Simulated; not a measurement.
# BeS (honeycomb bilayer): band gap by G0W0 on PBEsol

How far does one-shot GW move the PBEsol gap of BeS (honeycomb bilayer)?

Method: PBEsol, then G0W0 on it, plane waves, PAW.

## (1) The structure

The cell holds 4 atoms: 2 Be and 2 S. Its edges and angles: a = 3.425 Å, b = 3.425 Å, c = 31.100 Å, α = 90.0°, β = 90.0°, γ = 120.0°. Regions: layer 1 (BeS-hc), 2 atoms (1 Be and 1 S); layer 2 (BeS-hc), 2 atoms (1 Be and 1 S). Vacuum lies along c.

The structure was relaxed with PBEsol-D3(BJ). The runs that relaxed it are not among those shown. The default PAW set here is soft_2. Its files were made with PBE. The Coulomb interaction is cut off across the vacuum.

## (2) The PBEsol band structure

Levels along a band path and on the mesh show where this functional puts the band edges.

This step: DFT, PBEsol, plane waves, PAW.

File input.yaml:

```yaml
crystal:
  lattice:
    - [3.4248334337, 0.0, 0.0]
    - [-1.7124167168, 2.9659927573, 0.0]
    - [0.0, 0.0, 31.1]
  atoms:
    - { symbol: Be, position: [0.3333333333, 0.6666666667, 0.436898419] }
    - { symbol: S, position: [0.6666666667, 0.3333333333, 0.4366749205] }
    - { symbol: Be, position: [0.3333333333, 0.6666666667, 0.563101581] }
    - { symbol: S, position: [0.6666666667, 0.3333333333, 0.5633250795] }
  periodic: [true, true, false]
kpoints:
  mp_grid: { grid: [6, 6, 1] }
  band_path:
    path:
      - [0, 0, 0]
      - [0.5, 0, 0]
      - [0.3333333333333, 0.3333333333333, 0]
      - [0, 0, 0]
    npoints: 10
hamiltonian:
  xc: pbesol
scf:
  occupations: { method: fermi_dirac, width: 0.02 }
  n_extra_bands: 5
output:
  eigenvalues: true
  write_density: true
  write_potential: true
  elf: true
  volumetric_format: npy
```

Started as:

```bash
$ dft run input.yaml --threads 4 --pin off --max-ram 17510MiB --backend cpu --events-out ev --progress --plain --runs-dir out
```

Numbers of over 12 decimals in the logs are rounded to 6 here.

Log:

```text
scf.n_extra_bands = 5 over 8 filled bands (N_el = 16.0): the run solves 13 bands
Engine: dft, aarch64-unknown-linux-gnu
Pseudopotentials: kind: paw
Pseudopotential: Be, paw, valence charge 2, recommended cutoff 420 eV (normal), Be.paw
Pseudopotential: S, paw, valence charge 6, recommended cutoff 420 eV (normal), S.paw
Functional definition: PBEsol
  exchange = pbesol_x
  correlation = pbesol_c
Crystal: 4 atoms, lattice volume = 315.915 Å³
Basis set: ecut = 420 eV, 6127 PW (Γ)
Bands: 13, of which v1, the nominal top of the filled ones, is band 8 counted from 1 (7 counted from 0)
Symmetry: 12 space group operations
Space group: P-6m2 (ITA 187), of the structure as read, at distance tolerance 6.8e-5 Å
k-points: 7 of 36 (time reversal used)
Non-local potential: Be, projectors of the file, l = 0: 2, l = 1: 2, l = 2: 1
Non-local potential: S, projectors of the file, l = 0: 2, l = 1: 2, l = 2: 2
PAW form: soft (Blöchl's): semilocal exchange-correlation on the pseudo side does not see the compensation charge
PAW frozen core: Be, regenerated for the run's functional, and the local potential with it (the file was generated under x = pbe(κ = 0.804, μ = 0.219515), c = pbe(β = 0.066725))
PAW frozen core: S, regenerated for the run's functional, and the local potential with it (the file was generated under x = pbe(κ = 0.804, μ = 0.219515), c = pbe(β = 0.066725))
PAW one-centre angular grid: Be, 110 points (default); XC on 64 Gauss nodes
PAW one-centre angular grid: S, 110 points (default); XC on 64 Gauss nodes
Initial density: superposition of atomic densities (neutral atoms: chi_scale 0, normalization atom), corrected by the library's trained network
Initial wavefunctions: pseudopotential atomic-orbital guess
Functional: x = pbesol(κ = 0.804, μ = 0.123457), c = pbesol(β = 0.046)
SCF iter   1: F=—  HF=-1953.734330 eV  |F-HF|=—  |Δ(HF+E_count)|=         —  Δρ=1.75e-3  dr2=3.05e-2  ethr=1.77e-3  ⟨swp⟩=17.4  Hψ=1138  notcnv=0
preconditioner: auto → none  [insulator: Δε(μ)=3.466 eV  Ē_g=10.623 eV  σ=0.020 eV  W_gap=1.00  n_scr=16 (ndim 8)  ℏωp=8.4 eV  f_vac=0.729  D(μ)=0.00/eV (n_scr^D=0)  ε∞_Penn≈1.6]
SCF iter   2: F=—  HF=-1953.727026 eV  |F-HF|=—  |Δ(HF+E_count)|=   7.30e-3  Δρ=8.45e-4  dr2=8.33e-3  ethr=1.90e-4  ⟨swp⟩=4.3  Hψ=264  notcnv=0  defer=8
SCF iter   3: F=—  HF=-1953.725764 eV  |F-HF|=—  |Δ(HF+E_count)|=   1.26e-3  Δρ=4.18e-4  dr2=1.81e-3  ethr=5.21e-5  ⟨swp⟩=3.9  Hψ=197  notcnv=0  defer=8
SCF iter   4: F=—  HF=-1953.725572 eV  |F-HF|=—  |Δ(HF+E_count)|=   1.92e-4  Δρ=1.95e-4  dr2=3.12e-4  ethr=1.13e-5  ⟨swp⟩=2.7  Hψ=138  notcnv=0  defer=7
SCF iter   5: F=—  HF=-1953.725644 eV  |F-HF|=—  |Δ(HF+E_count)|=   7.27e-5  Δρ=4.03e-5  dr2=7.89e-6  ethr=1.95e-6  ⟨swp⟩=2.6  Hψ=168  notcnv=0  defer=7
SCF iter   6: F=—  HF=-1953.725669 eV  |F-HF|=—  |Δ(HF+E_count)|=   2.49e-5  Δρ=1.14e-5  dr2=4.06e-7  ethr=4.93e-8  ⟨swp⟩=3.0  Hψ=177  notcnv=0  defer=7
SCF iter   7: F=-1953.725672 eV  HF=-1953.725672 eV  |F-HF|=3.14e-8  |Δ(HF+E_count)|=   3.21e-6  Δρ=1.25e-6  dr2=5.18e-9  ethr=6.25e-10  ⟨swp⟩=26.1  Hψ=640  notcnv=0
the search or the solves at the SCF's close seem to have found levels that the self-consistency loop had missed (the run counts 1). By its estimate they hold under 1e-12 electrons; where the run keeps them, the occupations were computed again with them
SCF 1 converged in 7 iterations: F = -1953.725672 eV  dr2 = 5.18e-9
  greatest PAW one-centre occupation: 0.845 electrons in one spin orbital (limit 2), on the S atom at site 3 (counted from 0), in its partial waves of l = 0
NSCF: frozen V_eff on 31 k-points
WARN: The output density's exchange-correlation potential varies sharply where the density is thin. Do not read a vacuum level from v_tot or v_xc, or from such a field of the output density. On a cell that repeats whose density bears no net charge and no dipole along the vacuum's axis use v_es (v_loc + v_h of the components); under efield.dipole_correction with no amplitude use v_es + v_field, which holds any externa [...]
SCF converged after 7 iterations
Free energy (F): -1953.725672 eV
Harris-Foulkes:  -1953.725672 eV  (|F-HF|=3.14e-8)
Internal energy: -1953.725672 eV  (E = F + TS)
E sigma→0 (E₀):  -1953.725672 eV
Fermi energy:    -4.455613 eV
--- Per-component energies (eV) ---
  E_band       = -175.132732
  E_kinetic    = 254.556640
  E_local      = -12767.660855  (includes V_loc(G=0)·N_el)
  E_nonlocal   = 66.546507
  E_hartree    = 6249.700778
  E_xc         = -230.526373
  E_vxc        = -215.012665  (∫ρ·V_xc dr)
  E_paw        = -1283.185902  (= ΣΔE_a)
  E_vpaw       = -12.965395  (= ΣTr[D̂ρ^β])
  E_aug_tail   = 0.000002  (compensation charges beyond the density's cutoff)
  E_ewald      = 5756.700570
  E_core_change = 0.142961  (= ΣΔE_core)
  E_smearing   = -0.000000  (= −TS)
  E_closure    = -0.000000  (closes the sum)
  Σ components = -1953.725672   (vs F -1953.725672, Δ=0.00e0)
--- Band table (eV; the first three rows and the last of 7) ---
  k-point 0: bands = [... 4 lower, -7.0347, -7.0347, -6.9948, -6.9948, -1.6320 (-1.6320°), -0.7055 (-0.7067°), 0.0110, 0.0110, ... 1 higher]
  k-point 1: bands = [... 4 lower, -8.2321, -7.8905, -7.5002, -7.4549, -1.1265 (-1.1265°), -0.4967 (-0.4968°), -0.1967 (-0.1973°), -0.0003, ... 1 higher]
  k-point 2: bands = [... 4 lower, -8.2109, -8.1596, -7.8274, -7.0802, -1.4733, -1.0664, -0.8155, -0.3916, ... 1 higher]
  k-point 6: bands = [... 4 lower, -10.2957, -10.1557, -6.7917, -6.2064, -2.5199, -1.4199, 0.8012, 2.1881, ... 1 higher]
  ° read free of the cell's end (the report's vacuum.weakly_bound_levels)
```

Wall time 3 s (4 threads of Arm Neoverse V1, shared host); peak memory 0.46 GiB; 11 s of CPU time.

This step gave:

- filled bands: 8
- gap: 3.510 eV
- valence top at: K
- conduction bottom at: M
- least direct gap: 3.687 eV
- cell height: 31.1 Å
- thickness between outer atoms: 3.939 Å
- ionisation potential (top face): 6.206 eV
- electron affinity (top face): 2.697 eV

Over mesh and path the gap is 3.510 eV, from k = (0.333, 0.333, 0.000) to k = (0.500, 0.000, 0.000). The least direct gap found is 3.687 eV, at k = (0.333, 0.333, 0.000). The program's warnings for this run: xc potential rough in thin density.

Electronic bands along the path, in eV, zero at the top of the highest nominally filled band; v1 is the highest filled band, c1 the lowest empty one:

| point | v4 | v3 | v2 | v1 | c1 | c2 | c3 | c4 |
| --- | --- | --- | --- | --- | --- | --- | --- | --- |
| Γ | -0.83 | -0.83 | -0.79 | -0.79 | 4.57 | 5.50 | 6.22 | 6.22 |
| halfway | -2.12 | -1.68 | -1.63 | -1.32 | 5.17 | 5.57 | 5.89 | 6.34 |
| M | -2.29 | -2.24 | -0.93 | -0.29 | 3.51 | 4.68 | 4.99 | 5.31 |
| halfway | -3.09 | -3.00 | -0.78 | -0.16 | 3.62 | 4.77 | 6.45 | 6.77 |
| K | -4.09 | -3.95 | -0.59 | 0.00 | 3.69 | 4.79 | 7.01 | 8.39 |
| halfway | -2.21 | -2.14 | -1.89 | -1.11 | 5.45 | 6.16 | 6.20 | 6.61 |
| Γ | -0.83 | -0.83 | -0.79 | -0.79 | 4.57 | 5.50 | 6.22 | 6.22 |

ELF in the ca plane at fractional y = 0.333, with atoms of S within 0.2 Å of it. It is the smooth field of the valence electrons, not physical close to the nuclei.

Ten even steps from '0' (0.00) to '9' (0.86), each cell a mean:
```
00000000000000001368999997301589999975210000
00000000000000013589986898401799769997420000
00000000000000014689930599502798206997521000
00000000000000013689952799501799427997521000
00000000000000002579999998301699999986310000
00000000000000000247899985200378999863100000
00000000000000000012455532000124554320000000
00000000000000000001233221000012332210000000
00000000000000000124678763100256887532000000
```
Columns run along c (16.0 Å, from fractional 0.18 to 0.69 of the cell), rows up along a (3.4 Å). Atoms in or near the plane, at fractional coordinates: S at (0.44, 0.67), S at (0.56, 0.67).

Valence density in the ca plane at fractional y = 0.333, with atoms of S within 0.2 Å of it. It is the smooth field of the valence electrons, not physical close to the nuclei.

Values in units of 1e-1 e/Å³, 5 rows by 16 columns, each cell a mean:
```
0.0 0.0 0.0 0.0 0.0 0.0 0.6 6.1 7.9 1.2 0.7 6.5 7.6 1.0 0.0 0.0
0.0 0.0 0.0 0.0 0.0 0.0 0.9 7.9 7.5 2.0 1.1 7.9 7.6 1.7 0.1 0.0
0.0 0.0 0.0 0.0 0.0 0.0 0.6 6.4 8.1 1.3 0.7 6.8 7.8 1.1 0.0 0.0
0.0 0.0 0.0 0.0 0.0 0.0 0.2 1.8 2.4 0.4 0.3 2.0 2.3 0.4 0.0 0.0
0.0 0.0 0.0 0.0 0.0 0.0 0.2 1.7 2.2 0.4 0.3 1.8 2.1 0.4 0.0 0.0
```
Columns run along c (16.0 Å, from fractional 0.18 to 0.69 of the cell), rows up along a (3.4 Å). Atoms in or near the plane, at fractional coordinates: S at (0.44, 0.67), S at (0.56, 0.67).

## (3) The quasiparticle correction

G0W0 replaces the xc potential by a self-energy built once from the orbitals of the start. Levels are corrected in the window of bands that the input names, at points of the mesh.

This step: G0W0 on PBEsol, plane waves, PAW.

input.yaml, the sections that differ from step 2:

```yaml
kpoints:
  mp_grid: { grid: [6, 6, 1] }
scf:
  occupations: { method: fixed }
  convergence: { dr2_threshold: 1.0e-10 }
gw:
  n_empty_bands: 465
  ecut_chi: 75.0
  qp_bands: [v2, c2]
  qp_kpoints: band_edges
  screening: { model: contour_deformation }
# crystal, hamiltonian: as in step 2
# output: removed
```

Log:

```text
[...]
Crystal: 4 atoms, lattice volume = 315.915 Å³
Basis set: ecut = 420 eV, 6127 PW (Γ)
Bands: 12, of which v1, the nominal top of the filled ones, is band 8 counted from 1 (7 counted from 0)
Symmetry: 12 space group operations
[...]
k-points: 7 of 36 (time reversal used)
[...]
SCF iter   1: F=—  HF=-1953.734416 eV  |F-HF|=—  |Δ(HF+E_count)|=         —  Δρ=1.88e-3  dr2=3.29e-2  ethr=1.77e-3  ⟨swp⟩=7.4  Hψ=656  notcnv=0  defer=13
[...]
SCF iter   9: F=-1953.725672 eV  HF=-1953.725672 eV  |F-HF|=6.59e-12  |Δ(HF+E_count)|=  1.63e-10  Δρ=2.59e-8  dr2=2.67e-12  ethr=1.00e-12  ⟨swp⟩=25.7  Hψ=843  notcnv=0
[...]
SCF 1 converged in 9 iterations: F = -1953.725672 eV  dr2 = 2.67e-12
[...]
NSCF: frozen V_eff on 7 k-points
WARN: eigensolver did not converge (k=3): 2 band(s) unlocked after 6 eigensolves, warm-restarted (20 sweeps on the last) at ethr=8.50e-12 eV (storage-precision floor; scheduled 1.00e-12 eV) (lowest unlocked band 476, counted from 0; max residual 2.14e-4 eV among the unlocked bands, 2.14e-4 eV over every band; other slots of this pass that fall short are told together in one closing line; warning suppressed until the next SCF loop or pass starts)
G₀W₀ screening: q 1/7
[... further progress lines ...]
SCF converged after 9 iterations
Free energy (F): -1953.725672 eV
[...]
Internal energy: -1953.725672 eV  (E = F + TS)
E sigma→0 (E₀):  -1953.725672 eV
Fermi energy:    -6.206501 eV
[...]
--- Band table (eV; the first three rows and the last of 7) ---
  k-point 0: bands = [... 4 lower, -7.0348, -7.0348, -6.9949, -6.9949, -1.6323 (-1.6323°), -0.7068, 0.0109, 0.0109]
  k-point 1: bands = [... 4 lower, -8.2321, -7.8905, -7.5003, -7.4550, -1.1268 (-1.1268°), -0.4971 (-0.4972°), -0.1973, -0.0019]
  k-point 2: bands = [... 4 lower, -8.2110, -8.1597, -7.8275, -7.0803, -1.4734, -1.0665, -0.8156, -0.3917]
  k-point 6: bands = [... 4 lower, -10.2958, -10.1557, -6.7918, -6.2065, -2.5200, -1.4200, 0.8010, 2.1880]
  ° read free of the cell's end (the report's vacuum.weakly_bound_levels)
--- G₀W₀: contour deformation, 6 samples at zero and on the imaginary axis and 2 off it, 36 q-points, 465 empty bands' worth ---
  eigenvalues of the whole cell's RPA ε∞ on this k-mesh (on a slab, of 1 + 4πα/V) = 1.1500, 1.8117, 1.8117; static W/v taken at q = 0 is 0.683285
  band pass: the eigensolver left bands unlocked in 1 slot; of largest residual, k=3: 1 band unlocked, the lowest band 477 (counted from 1), max residual 2.14e-4 eV over all its bands; `*` marks the rows of those k-points, and any row can be off: every row's sums read bands of every k-point
  gw.qp_kpoints: band_edges: 5 of 7 stored k-points solved, in 1 pass; an edge of the gap read off the rows below is read off those points alone
    valence top: of the k-points left out ik 2 came nearest to being solved in a further pass, in band 8 (counted from 1, as in the quasiparticle table): it holds the edge there only if its correction is more favourable than any solved in that band by at least 0.864 eV; those differ by 0.041 eV
    conduction bottom: of the k-points left out ik 2 came nearest to being solved in a further pass, in band 10 (counted from 1, as in the quasiparticle table): it holds the edge there only if its correction is more favourable than any solved in that band by at least 1.236 eV; those differ by 0.597 eV
    ik  band        ε_KS         Σx   Σc(E_QP)       V_xc       Z   E_QP_lin       E_QP  E_QP is
     0     7     -6.9949   -18.7359     1.9416   -15.5718  0.7860    -8.2377    -8.2173  root
     0     8     -6.9949   -18.7359     1.9416   -15.5718  0.7860    -8.2377    -8.2173  root
     0     9     -1.6323    -3.7139    -2.7626    -7.1565  0.8436    -0.9469    -0.9523  root
     0    10     -0.7068    -2.5390    -1.9930    -5.0676  0.8731    -0.1683    -0.1713  root
     1     7     -7.5003   -18.4612     2.0607   -15.1429  0.7818    -8.7813    -8.7578  root
     1     8     -7.4550   -18.5087     2.0506   -15.2075  0.7820    -8.7286    -8.7055  root
     1     9     -1.1268    -4.1390    -2.9681    -7.9430  0.8343    -0.2821    -0.2909  root
     1    10     -0.4971    -5.0676    -3.2165    -9.4162  0.8232     0.6527     0.6350  root
     3     7     -7.1348   -16.7698     2.0827   -13.3449  0.7683    -8.5120    -8.4770  root *
     3     8     -6.4962   -17.3293     1.9095   -14.1570  0.7741    -7.7852    -7.7590  root *
     3     9     -2.6968    -4.1126    -3.2218    -8.2646  0.8159    -1.7558    -1.7667  root *
     3    10     -1.5269    -4.2630    -3.5291    -8.8658  0.8053    -0.4353    -0.4533  root *
     5     7     -7.1834   -16.6014     2.0630   -13.1976  0.7683    -8.5594    -8.5242  root
     5     8     -6.5290   -17.2186     1.8975   -14.0582  0.7741    -7.8183    -7.7920  root
     5     9     -2.2905    -4.4350    -3.3414    -8.7427  0.8096    -1.3114    -1.3242  root
     5    10     -1.1945    -4.4343    -3.6479    -9.1710  0.7990    -0.0852    -0.1058  root
     6     7     -6.7918   -17.1815     2.0013   -13.8684  0.7714    -8.1345    -8.1035  root
     6     8     -6.2065   -17.6643     1.8419   -14.5902  0.7762    -7.4623    -7.4388  root
     6     9     -2.5200    -3.9430    -3.4370    -8.3490  0.8091    -1.5381    -1.5510  root
     6    10     -1.4200    -4.0739    -3.7420    -8.9062  0.7981    -0.3096    -0.3298  root
```

The job ended after 3.8 min (4 threads; peak memory 4.4 GiB; 15 min of CPU time).

Numbers from this step:

```
bands summed                                    : 473
plane waves in the screening matrix             : 505
q-points in the mesh                            : 36
G0W0 gap over the corrected points              : 5.672 eV
k of the valence top                            : 0.3333, 0.3333, 0
k of the conduction bottom                      : 0, -0.5, 0
starting gap on the mesh                        : 3.510 eV
Z at the valence top                            : 0.7762
Z at the conduction bottom                      : 0.8159
least direct G0W0 gap over the corrected points : 5.888 eV
```

Over 5 of 7 irreducible mesh points the G0W0 gap is 5.672 eV, from k = (0.333, 0.333, 0.000) to k = (0.000, -0.500, 0.000). The PBEsol gap of this run on the mesh is 3.510 eV. The two states that bound the G0W0 gap lie that far apart at the start, so the correction of the gap is 5.672 − 3.510 = +2.162 eV. The program's warnings for this run: eigensolver not converged.

Labels follow the order of the start: v1 is the top filled band, c1 the lowest empty one; levels that stay degenerate share a row, the window can cut a multiplet, doubted levels are not marked in this list, bands outside the window were not corrected, and the list may be a part of the corrected levels. Levels before and after the correction, in eV, zero at the valence-band top of each column:

|  | conduction bottom | valence top |
| --- | --- | --- |
| Kohn-Sham | 3.51 | 0.00 |
| G0W0 | 5.67 | 0.00 |

```csv
,level,occupation,energy (eV)
Kohn-Sham,(0 -0.5 0) v2,2,-0.928
Kohn-Sham,(0 -0.5 0) v1,2,-0.290
Kohn-Sham,(0 -0.5 0) c1,0,3.510
Kohn-Sham,(0 -0.5 0) c2,0,4.680
Kohn-Sham,(0.333 0.333 0) v2,2,-0.585
Kohn-Sham,(0.333 0.333 0) v1,2,0.000
Kohn-Sham,(0.333 0.333 0) c1,0,3.686
Kohn-Sham,(0.333 0.333 0) c2,0,4.787
G0W0,(0 -0.5 0) v2,2,-1.038
G0W0,(0 -0.5 0) v1,2,-0.320
G0W0,(0 -0.5 0) c1,0,5.672
G0W0,(0 -0.5 0) c2,0,6.985
G0W0,(0.333 0.333 0) v2,2,-0.665
G0W0,(0.333 0.333 0) v1,2,0.000
G0W0,(0.333 0.333 0) c1,0,5.888
G0W0,(0.333 0.333 0) c2,0,7.109
```

The parts of the quasiparticle energy for the two states that bound the G0W0 gap, in eV on the run's own scale (QP = start + Σx + Σc − Vxc, with Σc at the quasiparticle energy):

```
             edge                       k  band   start       Σx      Σc      Vxc      Z      QP
      valence top   (0.333, 0.333, 0.000)     8  −6.207  −17.664   1.842  −14.590  0.776  −7.439
conduction bottom  (0.000, -0.500, 0.000)     9  −2.697   −4.113  −3.222   −8.265  0.816  −1.767
```

[end of part 1 of 2]

[Paths, hosts, dates, memory and timing lines, banners, echoed tables and standing remarks are left out of the program output.]

[Logs are printed without paths, hosts, clocks, repeated set-up lines and the standing remarks that a program may print on its own settings, such as how far it seeks lower states.]

[Runs of the session that timed out or met a known fault of the program may be left out.]

[Cells called generated may have been cut or substituted from an entry of the Crystallography Open Database or the Materials Project.]

[Hosts, paths, dates, database ids (printed as entryN), source tags and the programs' standing remarks are cut or masked in the printed files.]
